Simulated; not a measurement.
# Simulated STM of Cu(100)-p(2x2)-Pb, hollow site, part 3 of 3

Wanted: filled- and empty-state images of Cu(100)-p(2x2)-Pb, hollow site.

Plane-wave DFT, PBE, built-in PAW (the session's first sound run).

So far, work function, upper face (eV): step 2 (relaxing the slab) 3.93; step 3 (images and spectra) 3.92.

### Step 4. Varying the input

Level of this step: plane-wave DFT, PBE, built-in PAW; Tersoff-Hamann images.

A run with a changed input: it repeats the earlier run that gave the images with kpoints.mp_grid.grid from [12, 12, 1] to [3, 3, 1]; its output block differs too.

File input.yaml:

```yaml
crystal:
  lattice:
    - [5.1053109602, 0.0, 0.0]
    - [0.0, 5.1053109602, 0.0]
    - [0.0, 0.0, 24.6012092764]
  atoms:
    - { symbol: Cu, position: [0.25, 0.25, 0.3455114708] }
    - { symbol: Cu, position: [0.25, 0.75, 0.3455114708] }
    - { symbol: Cu, position: [0.75, 0.25, 0.3455114708] }
    - { symbol: Cu, position: [0.75, 0.75, 0.3455114708] }
    - { symbol: Cu, position: [0.0, 0.0, 0.4188818478] }
    - { symbol: Cu, position: [0.0, 0.5, 0.4188818478] }
    - { symbol: Cu, position: [0.5, 0.0, 0.4188818478] }
    - { symbol: Cu, position: [0.5, 0.5, 0.4188818478] }
    - { symbol: Cu, position: [0.25, 0.25, 0.4930408055] }
    - { symbol: Cu, position: [0.25, 0.75, 0.4933853895] }
    - { symbol: Cu, position: [0.75, 0.25, 0.4933853895] }
    - { symbol: Cu, position: [0.75, 0.75, 0.4929660496] }
    - { symbol: Cu, position: [-0.0035126256, -0.0035126256, 0.566978642] }
    - { symbol: Cu, position: [-0.0035126256, 0.5035126256, 0.566978642] }
    - { symbol: Cu, position: [0.5035126256, -0.0035126256, 0.566978642] }
    - { symbol: Cu, position: [0.5035126256, 0.5035126256, 0.566978642] }
    - { symbol: Pb, position: [0.25, 0.25, 0.6505311995] }
kpoints:
  mp_grid: { grid: [3, 3, 1] }
hamiltonian:
  xc: pbe
scf:
  occupations: { method: fermi_dirac, width: 0.05 }
  convergence: { dr2_threshold: 1.0e-09 }
  n_extra_bands: 33
efield:
  axis: 3
  dipole_correction: true
  ramp_position: 0.97
  ramp_width: 0.06
output:
  band_densities: [{ e_range: [-0.5, 0] }, { e_range: [0, 0.5] }]
  write_potential: true
  write_density: true
  volumetric_format: npy
```

Launch:

```console
$ dft run input.yaml --threads 4 --pin off --max-ram 12288MiB --backend cpu --events-out ev --progress --plain --runs-dir out
```

Numbers of over 12 decimals in the logs are rounded to 6 here.

The program printed:

```text
[...]
Crystal: 17 atoms, lattice volume = 641.211 Å³
Basis set: ecut = 420 eV, 12491 PW (Γ)
Bands: 192, of which v1, the nominal top of the filled ones, is band 159 counted from 1 (158 counted from 0)
Symmetry: 8 space group operations
[...]
k-points: 3 of 9
[...]
SCF iter   1: F=—  HF=-117904.415535 eV  |F-HF|=—  |Δ(HF+E_count)|=         —  Δρ=3.34e-3  dr2=8.58e-1  ethr=1.77e-3  p=0.044 e·Å  D=1.23e-2 V/Å  ΔV_dip=-0.30 eV  dr2_dipole=3.41e-1  V_vac-E_F(+/−)=4.01/4.31 eV  ⟨swp⟩=8.7  Hψ=2541  notcnv=0  defer=33
[...]
SCF iter  15: F=-117904.391301 eV  HF=-117904.391301 eV  |F-HF|=2.24e-9  |Δ(HF+E_count)|=  6.69e-10  Δρ=2.00e-7  dr2=2.18e-10  ethr=1.00e-12  p=0.090 e·Å  D=2.55e-2 V/Å  ΔV_dip=-0.63 eV  dr2_dipole=2.76e-14  V_vac-E_F(+/−)=3.98/4.61 eV  ⟨swp⟩=15.3  Hψ=2711  notcnv=0
SCF 1 converged in 15 iterations: F = -117904.391301 eV  dr2 = 2.18e-10
[...]
SCF converged after 15 iterations
Free energy (F): -117904.391301 eV
[...]
Internal energy: -117904.320644 eV  (E = F + TS)
E sigma→0 (E₀):  -117904.355973 eV
Entropy (-TS):   -0.070658 eV (-4.156 meV/atom)
Fermi energy:    2.680957 eV
Dipole field:    D = 0.025520 V/Å  (p = 0.090431 e·Å, saw-weighted, corrected)
Work function:   Φ+ = 3.9827 eV   Φ− = 4.6105 eV
[...]
--- Band table (eV) ---
  k-point 0: bands = [... 155 lower, 2.1043, 2.2404, 2.2459, 2.3499, 2.4184, 2.6140, 2.6140, 3.1210, ... 29 higher]
  k-point 1: bands = [... 155 lower, 1.6771, 2.5340, 2.7378, 2.8424, 3.2727, 3.3055, 3.4510, 3.6571, ... 29 higher]
  k-point 2: bands = [... 155 lower, 1.2768, 1.3902, 1.6013, 2.3525, 2.3636, 2.7769, 3.1717, 4.0087, ... 29 higher]
--- Band densities, each state counted as filled ---
  window                                       electrons  max residual (eV)  cut levels
  e_range: [-0.5, 0]                            4.000000             1.7e-6           0
  e_range: [0, 0.5]                             4.000000             1.9e-5           0
```

Run time: 22 s. Hardware: 4 threads of Arm Neoverse V1, shared host; peak memory 1.8 GiB.

```csv
quantity,this run,earlier run,difference
"work function, upper face (eV)",3.983,3.922,0.061
"work function, lower face (eV)",4.610,4.585,0.026
dipole along the normal (e·Å),0.09043,0.09550,-0.0051
decay constant at -0.5 V (Å⁻¹),1.136,1.073,0.062
"corrugation at -0.5 V, setpoint from 3.5 Å (Å)",1.989,1.269,0.72
decay constant at +0.5 V (Å⁻¹),1.218,1.093,0.13
"corrugation at +0.5 V, setpoint from 3.5 Å (Å)",1.380,1.109,0.27
```

What moves beyond 0.01 in its unit (for the dipole 0.5 % and 5e-5 e·Å, for corrugations under 0.1 Å a tenth of their size): corrugation at -0.5 V, setpoint from 3.5 Å (+0.72 Å), corrugation at +0.5 V, setpoint from 3.5 Å (+0.271 Å), decay constant at +0.5 V (+0.125 Å⁻¹), dipole along the normal (-0.00506 e·Å) and decay constant at -0.5 V (+0.062 Å⁻¹), among others.

The change shows in the results, which are not taken further.

### Step 5. Varying the input: efield.amplitude = 0.3 and efield.ramp_width = 0.04

Another changed input: it repeats the earlier run that gave the images with efield.amplitude to 0.3 and efield.ramp_width from 0.06 to 0.04; its output block differs too.

Changes to input.yaml since step 4:

```diff
@@ -24,3 +24,3 @@
 kpoints:
-  mp_grid: { grid: [3, 3, 1] }
+  mp_grid: { grid: [12, 12, 1] }
 hamiltonian:
@@ -35,3 +35,4 @@
   ramp_position: 0.97
-  ramp_width: 0.06
+  ramp_width: 0.04
+  amplitude: 0.3
 output:
```

The program printed:

```text
[...]
Crystal: 17 atoms, lattice volume = 641.211 Å³
Basis set: ecut = 420 eV, 12491 PW (Γ)
Bands: 192, of which v1, the nominal top of the filled ones, is band 159 counted from 1 (158 counted from 0)
Symmetry: 8 space group operations
[...]
k-points: 28 of 144
[...]
SCF iter   1: F=—  HF=-117918.054515 eV  |F-HF|=—  |Δ(HF+E_count)|=         —  Δρ=1.36e-1  dr2=7.49e1  ethr=3.10e-3  p=0.433 e·Å  D=1.22e-1 V/Å  ΔV_dip=-3.01 eV  dr2_dipole=4.99e-2  V_vac-E_F(+/−)=6.24/2.38 eV  ⟨swp⟩=8.9  Hψ=24462  notcnv=0  defer=310
[...]
SCF iter  19: F=-117904.824693 eV  HF=-117904.824693 eV  |F-HF|=4.66e-10  |Δ(HF+E_count)|=   1.94e-9  Δρ=4.01e-7  dr2=8.38e-10  ethr=1.00e-12  p=0.540 e·Å  D=1.52e-1 V/Å  ΔV_dip=-3.75 eV  dr2_dipole=1.16e-10  V_vac-E_F(+/−)=5.72/2.59 eV  ⟨swp⟩=3.1  Hψ=11968  notcnv=0
SCF 1 converged in 19 iterations: F = -117904.824693 eV  dr2 = 8.38e-10
[...]
SCF converged after 19 iterations
Free energy (F): -117904.824693 eV
[...]
Internal energy: -117904.766677 eV  (E = F + TS)
E sigma→0 (E₀):  -117904.795685 eV
Entropy (-TS):   -0.058016 eV (-3.413 meV/atom)
Fermi energy:    2.667156 eV
Dipole field:    D = 0.152273 V/Å  (p = 0.539587 e·Å, saw-weighted, corrected)
Work function:   not extracted (applied field tilts the vacuum); planar V_es + V_field profile in the machine report
[...]
--- Band table (eV; the first three rows and the last of 28) ---
  k-point 0: bands = [... 155 lower, 2.1858, 2.2732, 2.3163, 2.4151, 2.5017, 2.6472, 2.6472, 3.1829, ... 29 higher]
  k-point 1: bands = [... 155 lower, 2.1237, 2.2690, 2.3481, 2.4488, 2.5549, 2.7104, 3.1615, 3.2019, ... 29 higher]
  k-point 2: bands = [... 155 lower, 2.1882, 2.2893, 2.4455, 2.5636, 2.6356, 2.9099, 3.2589, 3.5659, ... 29 higher]
  k-point 27: bands = [... 155 lower, 1.3080, 1.4505, 1.4828, 2.3488, 2.3488, 2.7336, 2.8203, 3.9487, ... 29 higher]
--- Band densities, each state counted as filled ---
  window                                       electrons  max residual (eV)  cut levels
  e_range: [-0.5, 0]                            3.527778             1.6e-6           0
  e_range: [0, 0.5]                             2.694444             2.2e-5           0
```

Elapsed: 4.6 min, on 4 threads; peak memory 4.8 GiB.

Numbers from this step:

```yaml
energy_at_zero_smearing: -117904.7957 eV
dipole_along_the_normal: 0.5396 e·Å
decay_constant_at_minus_0p5_v: 1.201 Å⁻¹
decay_constant_at_plus_0p5_v: 1.218 Å⁻¹
```

Tip height over the top atom over a1 and a2. Constant current at the density 3.647e-05 e/Å^3, sample bias -0.5 V.

Ten even steps from '_' (2.69 Å) to '@' (3.86 Å):
```
++**############**++====--::::--====
==++************++====--::....::--==
====++++****++++====--::..____..::--
--====++++++++====--::..________..::
--====++++++++====--::..________..::
====++++****++++====--::..____..::--
==++************++====--::....::--==
++**############**++====--::::--====
**####%%%%%%%%####**++====----====++
##%%%%%%@@@@%%%%%%##**++========++**
##%%@@@@@@@@@@@@%%####**++====++**##
%%%%@@@@@@@@@@@@%%%%##**++++++++**##
%%@@@@@@@@@@@@@@@@%%##****++++****##
%%@@@@@@@@@@@@@@@@%%##****++++****##
%%%%@@@@@@@@@@@@%%%%##**++++++++**##
##%%@@@@@@@@@@@@%%####**++====++**##
##%%%%%%@@@@%%%%%%##**++========++**
**####%%%%%%%%####**++====----====++
```
Columns: a1 from 0 to 0.944; rows upwards: a2 from 0 to 0.944.

Tip height over the top atom over a1 and a2. Constant current at the density 2.758e-05 e/Å^3, sample bias +0.5 V.

Values in Å, 12 rows by 16 columns, each cell a mean:
```
3.36 3.44 3.50 3.54 3.55 3.54 3.50 3.44 3.34 3.24 3.13 3.05 3.02 3.06 3.14 3.25
3.24 3.32 3.38 3.42 3.43 3.41 3.38 3.31 3.22 3.12 3.01 2.93 2.90 2.93 3.02 3.13
3.15 3.23 3.30 3.33 3.34 3.33 3.29 3.23 3.13 3.03 2.92 2.84 2.81 2.85 2.93 3.04
3.19 3.27 3.33 3.37 3.38 3.37 3.33 3.27 3.17 3.07 2.96 2.88 2.85 2.88 2.97 3.08
3.33 3.41 3.47 3.51 3.52 3.51 3.47 3.41 3.31 3.21 3.10 3.02 2.99 3.02 3.11 3.22
3.46 3.54 3.59 3.63 3.64 3.63 3.59 3.53 3.44 3.33 3.23 3.14 3.11 3.15 3.24 3.35
3.58 3.66 3.72 3.75 3.76 3.75 3.71 3.65 3.56 3.46 3.36 3.27 3.24 3.28 3.37 3.47
3.65 3.72 3.78 3.81 3.82 3.81 3.77 3.72 3.63 3.53 3.42 3.34 3.31 3.35 3.43 3.54
3.68 3.75 3.81 3.84 3.85 3.84 3.81 3.75 3.66 3.56 3.46 3.37 3.34 3.38 3.47 3.57
3.66 3.74 3.80 3.83 3.84 3.83 3.79 3.73 3.65 3.55 3.44 3.36 3.33 3.37 3.45 3.56
3.60 3.68 3.73 3.77 3.78 3.77 3.73 3.67 3.58 3.48 3.38 3.29 3.26 3.30 3.39 3.49
3.51 3.59 3.65 3.68 3.69 3.68 3.64 3.58 3.49 3.39 3.29 3.20 3.17 3.21 3.30 3.40
```
Columns: a1 from 0 to 0.944; rows upwards: a2 from 0 to 0.944.

```csv
quantity,this run,earlier run,difference
dipole along the normal (e·Å),0.5396,0.09550,0.44
decay constant at -0.5 V (Å⁻¹),1.201,1.073,0.13
"corrugation at -0.5 V, setpoint from 3.5 Å (Å)",1.198,1.269,-0.071
decay constant at +0.5 V (Å⁻¹),1.218,1.093,0.13
"corrugation at +0.5 V, setpoint from 3.5 Å (Å)",1.056,1.109,-0.053
```

The applied field differs between the two, so the dipoles differ in any case.

Besides the dipole, what moves beyond 0.01 in its unit (for the dipole 0.5 % and 5e-5 e·Å, for corrugations under 0.1 Å a tenth of their size): decay constant at -0.5 V (+0.128 Å⁻¹), decay constant at +0.5 V (+0.125 Å⁻¹), corrugation at -0.5 V, setpoint from 3.5 Å (-0.0711 Å) and corrugation at +0.5 V, setpoint from 3.5 Å (-0.0527 Å).

### Step 6. Results

```yaml
work_function: 3.92 eV
filled_states_sample_bias_minus_0p1_v_setpoint_the_mean_density_at_3p5_a: corrugation 1.5 Å, highest over Pb
filled_states_sample_bias_minus_0p5_v_setpoint_the_mean_density_at_3p5_a: corrugation 1.3 Å, highest over Pb
filled_states_sample_bias_minus_1_v_setpoint_the_mean_density_at_3p5_a: corrugation 1.2 Å, highest over Pb
empty_states_sample_bias_plus_0p1_v_setpoint_the_mean_density_at_3p5_a: corrugation 0.61 Å, highest over Pb
empty_states_sample_bias_plus_0p5_v_setpoint_the_mean_density_at_3p5_a: corrugation 1.1 Å, highest over Pb
empty_states_sample_bias_plus_1_v_setpoint_the_mean_density_at_3p5_a: corrugation 1.1 Å, highest over Pb
```

The bright spots lie over Pb in the filled states and over Pb in the empty states, with corrugations from 0.61 to 1.5 Å. Between 3 and 5 Å the density falls as exp(−2κz) with κ from 1.02 to 1.17 Å⁻¹, so the current drops by a factor of 7.7 to 10 per ångström. Windows of 0.1 eV or less hold few states of the mesh, so their images are sensitive to sampling. The Tersoff-Hamann model takes an s-wave tip and leaves out forces between tip and sample. The in-plane cell was held at the value typed in, not relaxed. Spin-orbit coupling is left out, which matters for the bands of elements this heavy.

[Logs are printed without paths, hosts, clocks, repeated set-up lines and the standing remarks that a program may print on its own settings, such as how far it seeks lower states.]

[Hosts, paths, dates, database ids (printed as entryN), source tags and the programs' standing remarks are cut or masked in the printed files.]
